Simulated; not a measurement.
**Sensitivity of the G0W0 gap of Ge2WN4 (MoSi2N4-type monolayer)**

Aim: change settings of a G0W0 run on Ge2WN4 (MoSi2N4-type monolayer) and see what moves.

Calculated with an electronic-structure code; G0W0 on PBE, plane waves, PAW; PAW set soft_1.

Most raw output is cut from this account.

In doubt: GW ran without a cut-off Coulomb interaction for the vacuum (step 4), so the values of those runs are not to be relied on.

**1. The starting structure**

The cell holds 7 atoms: 1 W, 4 N and 2 Ge. Its edges and angles: a = 3.023 Å, b = 3.023 Å, c = 38.000 Å, α = 90.0°, β = 90.0°, γ = 120.0°. Vacuum lies along c.

Structure file:

```xyz
7
Lattice="3.0226 0.0000 0.0000 -1.5113 2.6176 0.0000 0.0000 0.0000 38.0000" Properties=species:S:1:pos:R:3
W     0.0000    0.0000   19.0000
N     0.0000    1.7451   20.2170
N     0.0000    1.7451   17.7830
Ge    0.0000    1.7451   22.0945
Ge    0.0000    1.7451   15.9055
N     1.5113    0.8725   22.7096
N     1.5113    0.8725   15.2904
```

The structure was relaxed with PBE. The runs that relaxed it are not among those shown. Spin-orbit coupling is left out unless a step names it. The Coulomb interaction is cut off across the vacuum.

**2. The base run: 3×3×1 mesh, 166 empty bands, screening to 39 eV, PAW set soft_1 files**

G0W0 replaces the xc potential by the self-energy, built once from these orbitals. Only a window of levels is corrected, while the sums run over the empty bands that the input names. This step takes PAW set soft_1 files.

The input, input.yaml:

```yaml
crystal:
  lattice:
    - [3.0225679901, 0.0, 0.0]
    - [-1.511283995, 2.6176206641, 0.0]
    - [0.0, 0.0, 38.0]
  atoms:
    - { symbol: W, position: [0.0, 0.0, 0.5] }
    - { symbol: "N", position: [0.3333333333, 0.6666666667, 0.5320268673] }
    - { symbol: "N", position: [0.3333333333, 0.6666666667, 0.4679731327] }
    - { symbol: Ge, position: [0.3333333333, 0.6666666667, 0.5814330809] }
    - { symbol: Ge, position: [0.3333333333, 0.6666666667, 0.4185669191] }
    - { symbol: "N", position: [0.6666666667, 0.3333333333, 0.5976206751] }
    - { symbol: "N", position: [0.6666666667, 0.3333333333, 0.4023793249] }
  periodic: [true, true, false]
kpoints:
  mp_grid: { grid: [3, 3, 1] }
hamiltonian:
  xc: pbe
  pseudopotentials: { kind: paw, paw: { folder: soft_1 } }
scf:
  occupations: { method: fixed }
gw:
  n_empty_bands: 166
  ecut_chi: 39.0
  qp_bands: [v2, c2]
  qp_kpoints: band_edges
  screening: { model: contour_deformation }
```

Command:

```
dft run input.yaml --threads 4 --pin off --max-ram 17510MiB --backend cpu --events-out ev --progress --plain --runs-dir out
```

It took 18 s on 4 threads of Arm Neoverse V1, shared host; peak memory 1.2 GiB.

Numbers from this step:

```yaml
bands_summed: 197
plane_waves_in_the_screening_matrix: 189
q_points_in_the_mesh: 9
g0w0_gap_on_the_mesh: 1.346 eV
k_of_the_valence_top: 0, 0, 0
k_of_the_conduction_bottom: 0.3333, 0.3333, 0
starting_gap_on_the_mesh: 1.213 eV
z_at_the_valence_top: 0.7420
z_at_the_conduction_bottom: 0.7275
least_direct_g0w0_gap_on_the_computed_points: 2.059 eV
```

The gap on the mesh goes from 1.21 eV to 1.35 eV, a correction of +0.13 eV. Between the two edge states, bare exchange in place of the xc potential would open the gap by 4.84 eV, and correlation takes back 4.71 eV.

**3. Variant: taller cell**

The cell differs from the one that the last finished run ended in (c 38.000 → 50.000 Å).

The input, input.yaml:

```yaml
crystal:
  lattice:
    - [3.0225679901, 0.0, 0.0]
    - [-1.511283995, 2.6176206641, 0.0]
    - [0.0, 0.0, 50.0]
  atoms:
    - { symbol: W, position: [0.0, 0.0, 0.5] }
    - { symbol: "N", position: [0.3333333333, 0.6666666667, 0.5243404192] }
    - { symbol: "N", position: [0.3333333333, 0.6666666667, 0.4756595808] }
    - { symbol: Ge, position: [0.3333333333, 0.6666666667, 0.5618891415] }
    - { symbol: Ge, position: [0.3333333333, 0.6666666667, 0.4381108585] }
    - { symbol: "N", position: [0.6666666667, 0.3333333333, 0.5741917131] }
    - { symbol: "N", position: [0.6666666667, 0.3333333333, 0.4258082869] }
  periodic: [true, true, false]
kpoints:
  mp_grid: { grid: [3, 3, 1] }
hamiltonian:
  xc: pbe
  pseudopotentials: { kind: paw, paw: { folder: soft_1 } }
scf:
  occupations: { method: fixed }
gw:
  n_empty_bands: 218
  ecut_chi: 39.0
  qp_bands: [v2, c2]
  qp_kpoints: band_edges
  screening: { model: contour_deformation }
```

The job ended after 36 s (4 threads; peak memory 1.8 GiB; 2.2 min of CPU time).

The G0W0 gap on the mesh is 1.347 eV.

Against the base:

```tsv
setting	base	variant
empty bands	166	218
cell height (Å)	38.0	50.0
```

```tsv
quantity	variant	base
starting gap on the mesh	1.213	1.213
G0W0 gap on the mesh	1.347	1.346
least direct G0W0 gap on the computed points	2.060	2.059
Z at the valence top	0.742	0.742
Z at the conduction bottom	0.727	0.727
```

**4. Variant: repeated sheets, Coulomb interaction not cut**

The cell differs from the one that the last finished run ended in (c 50.000 → 19.400 Å).

The input, input.yaml:

```yaml
crystal:
  lattice:
    - [3.0225679901, 0.0, 0.0]
    - [-1.511283995, 2.6176206641, 0.0]
    - [0.0, 0.0, 19.4]
  atoms:
    - { symbol: W, position: [0.0, 0.0, 0.5] }
    - { symbol: "N", position: [0.3333333333, 0.6666666667, 0.5627330391] }
    - { symbol: "N", position: [0.3333333333, 0.6666666667, 0.4372669609] }
    - { symbol: Ge, position: [0.3333333333, 0.6666666667, 0.6595080966] }
    - { symbol: Ge, position: [0.3333333333, 0.6666666667, 0.3404919034] }
    - { symbol: "N", position: [0.6666666667, 0.3333333333, 0.6912157554] }
    - { symbol: "N", position: [0.6666666667, 0.3333333333, 0.3087842446] }
  periodic: [true, true, true]
kpoints:
  mp_grid: { grid: [3, 3, 1] }
hamiltonian:
  xc: pbe
  pseudopotentials: { kind: paw, paw: { folder: soft_1 } }
scf:
  occupations: { method: fixed }
gw:
  n_empty_bands: 84
  ecut_chi: 39.0
  qp_bands: [v2, c2]
  qp_kpoints: band_edges
  screening: { model: contour_deformation }
```

Elapsed: 5.2 s, on 4 threads; peak memory 0.59 GiB.

Against the base:

```tsv
setting	base	variant
empty bands	166	84
cell height (Å)	38.0	19.4
Coulomb cut-off	across the vacuum	none
```

```tsv
quantity	variant	base
starting gap on the mesh	1.213	1.213
G0W0 gap on the mesh	1.528	1.346
least direct G0W0 gap on the computed points	2.228	2.059
Z at the valence top	0.747	0.742
Z at the conduction bottom	0.733	0.727
```

**5. Summary of results**

- base: 1.35 eV, 18 s
- taller cell: 1.35 eV, 36 s
- repeated sheets, Coulomb interaction not cut: 1.53 eV, 5.2 s

Taller cell: the gap moves by +0.001 eV. The variant differs from the base in empty bands and cell height together, so the change can't be laid to one of them. Repeated sheets, Coulomb interaction not cut: the gap moves by +0.18 eV and the time by a factor of 0.29; such settings are too crude to quote. The variant differs from the base in empty bands, cell height and Coulomb cut-off together, so the change can't be laid to one of them. All runs here use a coarse mesh and modest cutoffs; they test settings and are not final values. Mesh or cutoff lie under what a gap needs, so these runs test behaviour and cost; their gaps are not to be quoted. The mesh in the plane is coarse for a sheet; gap and any exciton binding can still move on denser ones. The many-body steps are scalar-relativistic: spin-orbit coupling is not in them.

[Paths, hosts, dates, memory and timing lines, banners, echoed tables and standing remarks are left out of the program output.]

[Logs are printed without paths, hosts, clocks, repeated set-up lines and the standing remarks that a program may print on its own settings, such as how far it seeks lower states.]

[Runs of the session that timed out or met a known fault of the program may be left out.]

[Cells called generated may have been cut or substituted from an entry of the Crystallography Open Database or the Materials Project.]

[Hosts, paths, dates, database ids (printed as entryN), source tags and the programs' standing remarks are cut or masked in the printed files.]
